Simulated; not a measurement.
**Nb(100) / 1 layer CaO / Nb(100): current against voltage**

Aim: the current through Nb(100) / 1 layer CaO / Nb(100) against voltage, with the density solved under bias.

Program: an electronic-structure code. Level of theory: plane-wave DFT, PBE+D3(BJ), PAW files; relaxation of a short slab with its lowest layers held; PAW set soft_1, in the first sound run; inputs show where later runs differ. Results are calculated unless marked as measured.

**1. The starting structure**

The cell holds 10 atoms: 8 Nb, 1 O and 1 Ca. Cell: a = 3.306 Å, b = 3.306 Å, c = 29.542 Å, α = 90.0°, β = 90.0°, γ = 90.0°. It derives from CaO and Nb. Vacuum lies along c.

**2. Relaxing the junction's middle**

The distances at the junction aren't known in advance. A short slab of four layers a side finds them cheaply; its lowest layers are held. D3(BJ) dispersion is added in case the barrier binds weakly; it also acts between the metal's atoms, where it tends to overbind.

Input file input.yaml:

```yaml
crystal:
  lattice:
    - [3.3063, 0.0, 0.0]
    - [0.0, 3.3063, 0.0]
    - [0.0, 0.0, 29.5422397925]
  atoms:
    - { symbol: Nb, position: [0.5, 0.5, 0.2030990217] }
    - { symbol: Nb, position: [0.0, 0.0, 0.2590578796] }
    - { symbol: Nb, position: [0.5, 0.5, 0.3150167376] }
    - { symbol: Nb, position: [0.0, 0.0, 0.3709755955] }
    - { symbol: O, position: [0.0, 0.0, 0.4492252446] }
    - { symbol: Ca, position: [0.5, 0.5, 0.4492252446] }
    - { symbol: Nb, position: [0.0, 0.0, 0.5274748936] }
    - { symbol: Nb, position: [0.5, 0.5, 0.5834337516] }
    - { symbol: Nb, position: [0.0, 0.0, 0.6393926095] }
    - { symbol: Nb, position: [0.5, 0.5, 0.6953514675] }
kpoints:
  mp_grid: { grid: [8, 8, 1] }
hamiltonian:
  xc: pbe
  dispersion: d3bj
  pseudopotentials: { kind: paw, paw: { folder: soft_1 } }
scf:
  occupations: { method: fermi_dirac, width: 0.1 }
relax:
  f_tol: 0.03
  max_steps: 80
  constraints: [{ sites: [0, 1] }]
output:
  write_potential: true
  write_density: true
  volumetric_format: npy
```

The run is started by

```console
dft run input.yaml --threads 4 --pin off --max-ram 15360MiB --backend cpu --events-out ev --progress --plain --runs-dir out
```

Numbers of over 12 decimals in the logs are rounded to 6 here.

What it wrote:

```text
Warning: crystal.symmetry: narrowed to the stabiliser of the relax constraints — unitary ops 16 → 8; lowered at sites 0, 1, 8, 9 (the operations that carried what is held of a site onto what its image site leaves free; the constrained walk keeps no symmetry that its constraints do not admit)
Engine: dft, aarch64-unknown-linux-gnu
Pseudopotentials: kind: paw
Pseudopotential: Nb, paw, valence charge 13, recommended cutoff 420 eV (normal), soft_1/Nb.paw
Pseudopotential: O, paw, valence charge 6, recommended cutoff 420 eV (normal), soft_1/O.paw
Pseudopotential: Ca, paw, valence charge 10, recommended cutoff 420 eV (normal), soft_1/Ca.paw
Functional definition: PBE
  parameter kappa = 0.804
  parameter beta = 0.066725
  exchange = pbe_x(kappa = kappa, mu = beta*pi^2/3)
  correlation = pbe_c(beta = beta)
Crystal: 10 atoms, lattice volume = 322.945 Å³
Basis set: ecut = 420 eV, 6403 PW (Γ), exchange–correlation on 48×48×400 points (8 copies of the dense FFT grid, shifted against one another)
Bands: 72, of which v1, the nominal top of the filled ones, is band 60 counted from 1 (59 counted from 0)
Symmetry: 8 space group operations
k-points: 15 of 64
Non-local potential: Nb, projectors of the file, l = 0: 3, l = 1: 2, l = 2: 2, l = 3: 1
Non-local potential: O, projectors of the file, l = 0: 2, l = 1: 2, l = 2: 1
Non-local potential: Ca, projectors of the file, l = 0: 3, l = 1: 2, l = 2: 2
PAW form: soft (Blöchl's): semilocal exchange-correlation on the pseudo side does not see the compensation charge
PAW one-centre angular grid: Nb, 590 points (default); XC on 64 Gauss nodes
PAW one-centre angular grid: O, 110 points (default); XC on 64 Gauss nodes
PAW one-centre angular grid: Ca, 110 points (default); XC on 64 Gauss nodes
Initial density: superposition of atomic densities (neutral atoms: chi_scale 0, normalization atom)
Initial wavefunctions: pseudopotential atomic-orbital guess
Functional: x = pbe(κ = 0.804, μ = 0.219515), c = pbe(β = 0.066725)
SCF iter   1: F=—  HF=-38817.072984 eV  |F-HF|=—  |Δ(HF+E_count)|=         —  Δρ=8.07e-2  dr2=1.52e2  ethr=3.10e-3  ⟨swp⟩=12.9  Hψ=5645  notcnv=0
preconditioner: auto → LDOS  [metal: Δε(μ)=0.048 eV  Ē_g=4.460 eV  σ=0.100 eV  W_gap=0.12  n_scr=72 (ndim 8)  ℏωp=14.0 eV  f_vac=0.382  D(μ)=7.67/eV (n_scr^D=46)  β→1.0]
SCF iter   2: F=—  HF=-38832.852044 eV  |F-HF|=—  |Δ(HF+E_count)|=    1.58e1  Δρ=1.38e-1  dr2=1.77e3  ethr=3.10e-3  ⟨swp⟩=12.9  Hψ=8830  notcnv=0  defer=5  recentre
SCF iter   3: F=—  HF=-38809.624515 eV  |F-HF|=—  |Δ(HF+E_count)|=    2.32e1  Δρ=4.83e-2  dr2=7.82e1  ethr=3.10e-3  ⟨swp⟩=10.0  Hψ=5728  notcnv=0  defer=3
SCF iter   4: F=—  HF=-38806.373914 eV  |F-HF|=—  |Δ(HF+E_count)|=    3.25e0  Δρ=7.77e-3  dr2=1.75e0  ethr=3.10e-3  ⟨swp⟩=6.7  Hψ=2951  notcnv=0  defer=7
SCF iter   5: F=—  HF=-38805.919458 eV  |F-HF|=—  |Δ(HF+E_count)|=   4.54e-1  Δρ=4.52e-3  dr2=4.36e-1  ethr=1.46e-3  ⟨swp⟩=3.7  Hψ=1855  notcnv=0  defer=1
SCF iter   6: F=—  HF=-38805.901131 eV  |F-HF|=—  |Δ(HF+E_count)|=   1.83e-2  Δρ=3.83e-3  dr2=5.65e-1  ethr=3.64e-4  ⟨swp⟩=4.7  Hψ=1898  notcnv=0  defer=4
SCF iter   7: F=—  HF=-38805.834024 eV  |F-HF|=—  |Δ(HF+E_count)|=   6.71e-2  Δρ=1.25e-3  dr2=2.48e-1  ethr=3.64e-4  ⟨swp⟩=2.3  Hψ=1243  notcnv=0
SCF iter   8: F=—  HF=-38805.811091 eV  |F-HF|=—  |Δ(HF+E_count)|=   2.29e-2  Δρ=4.40e-4  dr2=4.45e-3  ethr=2.07e-4  ⟨swp⟩=2.2  Hψ=1236  notcnv=0
SCF iter   9: F=—  HF=-38805.810308 eV  |F-HF|=—  |Δ(HF+E_count)|=   7.83e-4  Δρ=1.75e-4  dr2=1.36e-3  ethr=3.71e-6  ⟨swp⟩=2.5  Hψ=1593  notcnv=0
SCF iter  10: F=—  HF=-38805.810350 eV  |F-HF|=—  |Δ(HF+E_count)|=   4.25e-5  Δρ=7.84e-5  dr2=1.29e-4  ethr=1.13e-6  ⟨swp⟩=2.3  Hψ=1426  notcnv=0
SCF iter  11: F=—  HF=-38805.810391 eV  |F-HF|=—  |Δ(HF+E_count)|=   4.06e-5  Δρ=3.21e-5  dr2=4.89e-5  ethr=1.08e-7  ⟨swp⟩=2.3  Hψ=1548  notcnv=0
SCF iter  12: F=-38805.810393 eV  HF=-38805.810397 eV  |F-HF|=4.40e-6  |Δ(HF+E_count)|=   6.31e-6  Δρ=1.08e-5  dr2=5.47e-6  ethr=1.87e-8  ⟨swp⟩=14.3  Hψ=10101  notcnv=0
SCF 1 converged in 12 iterations: F = -38805.810393 eV  dr2 = 5.47e-6
  greatest PAW one-centre occupation: 0.998 electrons in one spin orbital (limit 2), on the Nb atom at site 8 (counted from 0), in its partial waves of l = 0
relax step   1: F+E_penalty+E_count = -38805.81039288 eV  Δ(F+E_penalty+E_count) = +0.000e0 eV  max|allowed force component| = 9.243e-1 eV/Å  Δτ_max = 0.0000 Å  (12 SCF iters, dr2 threshold 2.25e-5 eV, accepted)
Initial density: handed on by an earlier stage of this run
Initial wavefunctions: those handed on with the density
iter 1 solved again at ethr=2.09e-3 eV; its pass at ethr=3.10e-3 eV (dr2=2.51e0 eV) is discarded
SCF iter   1: F=—  HF=-38806.020569 eV  |F-HF|=—  |Δ(HF+E_count)|=         —  Δρ=1.04e-2  dr2=2.53e0  ethr=2.09e-3  ⟨swp⟩=1.1  Hψ=4020  notcnv=0
preconditioner: auto → LDOS  [metal: Δε(μ)=0.010 eV  Ē_g=3.442 eV  σ=0.100 eV  W_gap=0.03  n_scr=72 (ndim 8)  ℏωp=14.0 eV  f_vac=0.394  D(μ)=13.70/eV (n_scr^D=130)  β→1.0]
SCF iter   2: F=—  HF=-38805.946275 eV  |F-HF|=—  |Δ(HF+E_count)|=   7.43e-2  Δρ=3.78e-3  dr2=1.62e-1  ethr=2.09e-3  ⟨swp⟩=2.7  Hψ=1469  notcnv=0
SCF iter   3: F=—  HF=-38805.940223 eV  |F-HF|=—  |Δ(HF+E_count)|=   6.05e-3  Δρ=1.61e-3  dr2=2.17e-2  ethr=1.35e-4  ⟨swp⟩=2.1  Hψ=1982  notcnv=0
SCF iter   4: F=—  HF=-38805.938039 eV  |F-HF|=—  |Δ(HF+E_count)|=   2.18e-3  Δρ=3.06e-4  dr2=7.17e-4  ethr=1.80e-5  ⟨swp⟩=2.2  Hψ=1770  notcnv=0
SCF iter   5: F=—  HF=-38805.938017 eV  |F-HF|=—  |Δ(HF+E_count)|=   2.23e-5  Δρ=1.09e-4  dr2=1.41e-4  ethr=5.98e-7  ⟨swp⟩=2.9  Hψ=1866  notcnv=0
SCF iter   6: F=-38805.938011 eV  HF=-38805.938020 eV  |F-HF|=9.61e-6  |Δ(HF+E_count)|=   3.20e-6  Δρ=4.92e-5  dr2=1.80e-5  ethr=4.45e-8  ⟨swp⟩=11.7  Hψ=10527  notcnv=0
SCF 2 converged in 6 iterations: F = -38805.938011 eV  dr2 = 1.80e-5
  greatest PAW one-centre occupation: 0.998 electrons in one spin orbital (limit 2), on the Nb atom at site 1 (counted from 0), in its partial waves of l = 0
relax step   2: F+E_penalty+E_count = -38805.93801065 eV  Δ(F+E_penalty+E_count) = -1.276e-1 eV  max|allowed force component| = 2.518e-1 eV/Å  Δτ_max = 0.1947 Å  (6 SCF iters, dr2 threshold 5.34e-5 eV, accepted)
SCF iter   1: F=—  HF=-38806.299413 eV  |F-HF|=—  |Δ(HF+E_count)|=         —  Δρ=1.70e-2  dr2=1.07e1  ethr=3.10e-3  ⟨swp⟩=6.4  Hψ=3066  notcnv=0
preconditioner: auto → LDOS  [metal: Δε(μ)=0.016 eV  Ē_g=3.518 eV  σ=0.100 eV  W_gap=0.04  n_scr=72 (ndim 8)  ℏωp=14.0 eV  f_vac=0.399  D(μ)=12.69/eV (n_scr^D=92)  β→1.0]
SCF iter   2: F=—  HF=-38806.074235 eV  |F-HF|=—  |Δ(HF+E_count)|=   2.25e-1  Δρ=5.43e-3  dr2=6.26e-1  ethr=3.10e-3  ⟨swp⟩=2.2  Hψ=1323  notcnv=0
SCF iter   3: F=—  HF=-38806.054866 eV  |F-HF|=—  |Δ(HF+E_count)|=   1.94e-2  Δρ=2.21e-3  dr2=7.20e-2  ethr=5.22e-4  ⟨swp⟩=2.0  Hψ=1406  notcnv=0
SCF iter   4: F=—  HF=-38806.051148 eV  |F-HF|=—  |Δ(HF+E_count)|=   3.72e-3  Δρ=5.31e-4  dr2=3.48e-3  ethr=6.00e-5  ⟨swp⟩=2.1  Hψ=1423  notcnv=0
SCF iter   5: F=—  HF=-38806.050739 eV  |F-HF|=—  |Δ(HF+E_count)|=   4.09e-4  Δρ=2.21e-4  dr2=6.02e-4  ethr=2.90e-6  ⟨swp⟩=2.3  Hψ=1577  notcnv=0
SCF iter   6: F=—  HF=-38806.050697 eV  |F-HF|=—  |Δ(HF+E_count)|=   4.23e-5  Δρ=6.43e-5  dr2=7.33e-5  ethr=5.01e-7  ⟨swp⟩=2.0  Hψ=1463  notcnv=0
SCF iter   7: F=—  HF=-38806.050697 eV  |F-HF|=—  |Δ(HF+E_count)|=   4.16e-7  Δρ=3.45e-5  dr2=1.59e-5  ethr=6.11e-8  ⟨swp⟩=2.1  Hψ=1516  notcnv=0
SCF iter   8: F=-38806.050696 eV  HF=-38806.050697 eV  |F-HF|=1.23e-6  |Δ(HF+E_count)|=   9.26e-8  Δρ=1.35e-5  dr2=1.82e-6  ethr=3.30e-9  ⟨swp⟩=12.2  Hψ=9555  notcnv=0
SCF 3 converged in 8 iterations: F = -38806.050696 eV  dr2 = 1.82e-6
relax step   3: F+E_penalty+E_count = -38806.05069622 eV  Δ(F+E_penalty+E_count) = -1.127e-1 eV  max|allowed force component| = 2.550e-1 eV/Å  Δτ_max = 0.1941 Å  (8 SCF iters, dr2 threshold 3.96e-6 eV, accepted)
[...]
relax step   4: F+E_penalty+E_count = -38806.13613839 eV  Δ(F+E_penalty+E_count) = -8.544e-2 eV  max|allowed force component| = 2.598e-1 eV/Å  Δτ_max = 0.1972 Å  (8 SCF iters, dr2 threshold 4.82e-6 eV, accepted)
[...]
relax step   5: F+E_penalty+E_count = -38806.16880308 eV  Δ(F+E_penalty+E_count) = -3.266e-2 eV  max|allowed force component| = 4.194e-2 eV/Å  Δτ_max = 0.1574 Å  (6 SCF iters, dr2 threshold 6.75e-5 eV, accepted)
[...]
relax step   6: F+E_penalty+E_count = -38806.16882592 eV  Δ(F+E_penalty+E_count) = -2.284e-5 eV  max|allowed force component| = 4.097e-2 eV/Å  Δτ_max = 0.0000 Å  (5 SCF iters, accepted)
iter 1 solved again at ethr=6.28e-4 eV; its pass at ethr=3.10e-3 eV (dr2=7.53e-1 eV) is discarded
SCF iter   1: F=—  HF=-38806.182345 eV  |F-HF|=—  |Δ(HF+E_count)|=         —  Δρ=3.90e-3  dr2=7.17e-1  ethr=6.28e-4  ⟨swp⟩=1.2  Hψ=3016  notcnv=0
preconditioner: auto → LDOS  [metal: Δε(μ)=0.006 eV  Ē_g=3.568 eV  σ=0.100 eV  W_gap=0.02  n_scr=72 (ndim 8)  ℏωp=14.0 eV  f_vac=0.412  D(μ)=13.33/eV (n_scr^D=120)  β→1.0]
SCF iter   2: F=—  HF=-38806.171494 eV  |F-HF|=—  |Δ(HF+E_count)|=   1.09e-2  Δρ=1.15e-3  dr2=3.63e-2  ethr=5.98e-4  ⟨swp⟩=1.0  Hψ=1080  notcnv=0
SCF iter   3: F=—  HF=-38806.170794 eV  |F-HF|=—  |Δ(HF+E_count)|=   7.00e-4  Δρ=6.44e-4  dr2=2.92e-3  ethr=3.02e-5  ⟨swp⟩=2.0  Hψ=1413  notcnv=0
SCF iter   4: F=—  HF=-38806.170323 eV  |F-HF|=—  |Δ(HF+E_count)|=   4.71e-4  Δρ=1.53e-4  dr2=3.21e-4  ethr=2.43e-6  ⟨swp⟩=2.3  Hψ=1829  notcnv=0
SCF iter   5: F=—  HF=-38806.170298 eV  |F-HF|=—  |Δ(HF+E_count)|=   2.55e-5  Δρ=5.04e-5  dr2=3.06e-5  ethr=2.67e-7  ⟨swp⟩=2.6  Hψ=1574  notcnv=0
SCF iter   6: F=—  HF=-38806.170071 eV  |F-HF|=—  |Δ(HF+E_count)|=   2.26e-4  Δρ=1.47e-5  dr2=2.79e-6  ethr=2.55e-8  ⟨swp⟩=2.0  Hψ=1615  notcnv=0
SCF iter   7: F=—  HF=-38806.170071 eV  |F-HF|=—  |Δ(HF+E_count)|=   7.40e-8  Δρ=7.20e-6  dr2=4.02e-7  ethr=2.33e-9  ⟨swp⟩=2.1  Hψ=1538  notcnv=0
SCF iter   8: F=-38806.170071 eV  HF=-38806.170071 eV  |F-HF|=4.02e-8  |Δ(HF+E_count)|=   3.41e-9  Δρ=3.13e-6  dr2=7.00e-8  ethr=8.33e-11  ⟨swp⟩=11.0  Hψ=8479  notcnv=0
SCF 7 converged in 8 iterations: F = -38806.170071 eV  dr2 = 7.00e-8
relax step   7: F+E_penalty+E_count = -38806.17007137 eV  Δ(F+E_penalty+E_count) = -1.245e-3 eV  max|allowed force component| = 2.780e-2 eV/Å  Δτ_max = 0.0404 Å  (8 SCF iters, accepted)
NSCF: frozen V_eff on 15 k-points
the band table was solved once a step of the walk had ended and its energy, with any forces and stress, was formed, with the checks that follow a solve (5339 applications of the Hamiltonian). They found nothing against the state; the energy, forces and stress were not computed again (output.eigenvalues in the input reference)
WARN: The output density's exchange-correlation potential varies sharply where the density is thin. Do not read a vacuum level from v_tot or v_xc, or from such a field of the output density. On a cell that repeats whose density bears no net charge and no dipole along the vacuum's axis use v_es (v_loc + v_h of the components); under efield.dipole_correction with no amplitude use v_es + v_field, which holds any externa [...]
SCF converged after 8 iterations
Free energy (F): -38806.170071 eV
Harris-Foulkes:  -38806.170071 eV  (|F-HF|=4.02e-8)
Internal energy: -38805.725611 eV  (E = F + TS)
E sigma→0 (E₀):  -38805.947841 eV
Entropy (-TS):   -0.444460 eV (-44.446 meV/atom)
Fermi energy:    7.381664 eV
--- Per-component energies (eV) ---
  E_band       = -1810.436547
  E_kinetic    = 3410.986114
  E_local      = -135169.463473  (includes V_loc(G=0)·N_el)
  E_nonlocal   = 906.163031
  E_hartree    = 65977.149721
  E_xc         = -1523.895858
  E_vxc        = -1853.444571  (∫ρ·V_xc dr)
  E_paw        = -25686.736665  (= ΣΔE_a)
  E_vpaw       = -1059.008903  (= ΣTr[D̂ρ^β])
  E_aug_tail   = 0.001101  (compensation charges beyond the density's cutoff)
  E_ewald      = 53285.378214
  E_disp       = -5.307796  (pairwise vdW)
  E_smearing   = -0.444460  (= −TS)
  E_closure    = 0.000000  (closes the sum)
  Σ components = -38806.170071   (vs F -38806.170071, Δ=0.00e0)
--- Forces (eV/Å), atoms counted from 1 ---
  atom   1  Nb     0.00000000     0.00000000     0.84896089
  atom   2  Nb    -0.00000000     0.00000000    -0.84697727
  atom   3  Nb    -0.00000000     0.00000000    -0.00433011
  atom   4  Nb    -0.00000000     0.00000000    -0.00157833
  atom   5  O      0.00000000     0.00000000    -0.02080680
  atom   6  Ca    -0.00000000     0.00000000    -0.00271372
  atom   7  Nb    -0.00000000     0.00000000     0.02780192
  atom   8  Nb     0.00000000     0.00000000     0.00729132
  atom   9  Nb     0.00000000     0.00000000    -0.00248026
  atom  10  Nb    -0.00000000     0.00000000    -0.00514392
  max |Σ_I F_I| component: 2.37e-5 eV/Å
--- Band table (eV; the first three rows and the last of 15) ---
  k-point 0: bands = [... 56 lower, 7.5036, 7.5493, 7.5493, 7.6220, 7.6220, 7.6577, 7.7047, 7.7047, ... 8 higher]
  k-point 1: bands = [... 56 lower, 7.1567, 7.2876, 7.3018, 7.3953, 7.6685, 7.8870, 7.9569, 8.0252, ... 8 higher]
  k-point 2: bands = [... 56 lower, 6.6996, 6.7747, 7.2834, 7.3726, 7.5840, 7.6496, 7.7713, 7.9431, ... 8 higher]
  k-point 14: bands = [... 56 lower, 6.6096, 6.6096, 7.2037, 7.2037, 8.2620, 8.2620, 9.5116, 9.5116, ... 8 higher]
--- Relaxed structure (7 steps of the walk, 7 accepted, 0 SCFs on fresh bases) ---
  F+E_penalty+E_count = -38806.17007137 eV   max|allowed force component| = 2.780e-2 eV/Å
  atoms:
    - { symbol: Nb, position: [0.500000, 0.500000, 0.20309902168] }
    - { symbol: Nb, position: [0.0, 0.0, 0.25905787963] }
    - { symbol: Nb, position: [0.500000, 0.500000, 0.313625] }
    - { symbol: Nb, position: [0, 0.0, 0.365649] }
    - { symbol: O, position: [0, 0.0, 0.439304] }
    - { symbol: Ca, position: [0.500000, 0.500000, 0.439000] }
    - { symbol: Nb, position: [0, 0.0, 0.512323] }
    - { symbol: Nb, position: [0.500000, 0.500000, 0.563744] }
    - { symbol: Nb, position: [0, 0.0, 0.619785] }
    - { symbol: Nb, position: [0.500000, 0.500000, 0.669294] }
```

The job ended after 70 s (4 threads of Arm Neoverse V1, shared host; peak memory 0.91 GiB).

Step by step:

| step | energy less that of the first step (eV) | largest force component (eV/Å) |
| --- | --- | --- |
| 1 | 0.0000 | 0.9243 |
| 2 | -0.1276 | 0.2518 |
| 3 | -0.2403 | 0.2550 |
| 4 | -0.3257 | 0.2598 |
| 5 | -0.3584 | 0.0419 |
| 6 | -0.3584 | 0.0410 |
| 7 | -0.3597 | 0.0278 |

The atoms that moved most (Å):

| atom | dx | dy | dz | length |
| --- | --- | --- | --- | --- |
| Nb10 | 0.000 | 0.000 | -0.770 | 0.770 |
| Nb8 | 0.000 | 0.000 | -0.582 | 0.582 |
| Nb9 | 0.000 | 0.000 | -0.579 | 0.579 |
| Nb7 | 0.000 | 0.000 | -0.448 | 0.448 |
| Ca6 | 0.000 | 0.000 | -0.302 | 0.302 |
| O5 | 0.000 | 0.000 | -0.293 | 0.293 |
| Nb4 | 0.000 | 0.000 | -0.157 | 0.157 |
| Nb3 | 0.000 | 0.000 | -0.041 | 0.041 |

This step gave:

```
free energy             : -38806.1701 eV
energy at zero smearing : -38805.9478 eV
Fermi energy            : 7.382 eV
```

The largest force component on a free atom ends at 0.028 eV/Å, under the tolerance of 0.03, after 7 steps.

[end of part 1 of 2]

[Logs are printed without paths, hosts, clocks, repeated set-up lines and the standing remarks that a program may print on its own settings, such as how far it seeks lower states.]

[Hosts, paths, dates, database ids (printed as entryN), source tags and the programs' standing remarks are cut or masked in the printed files.]
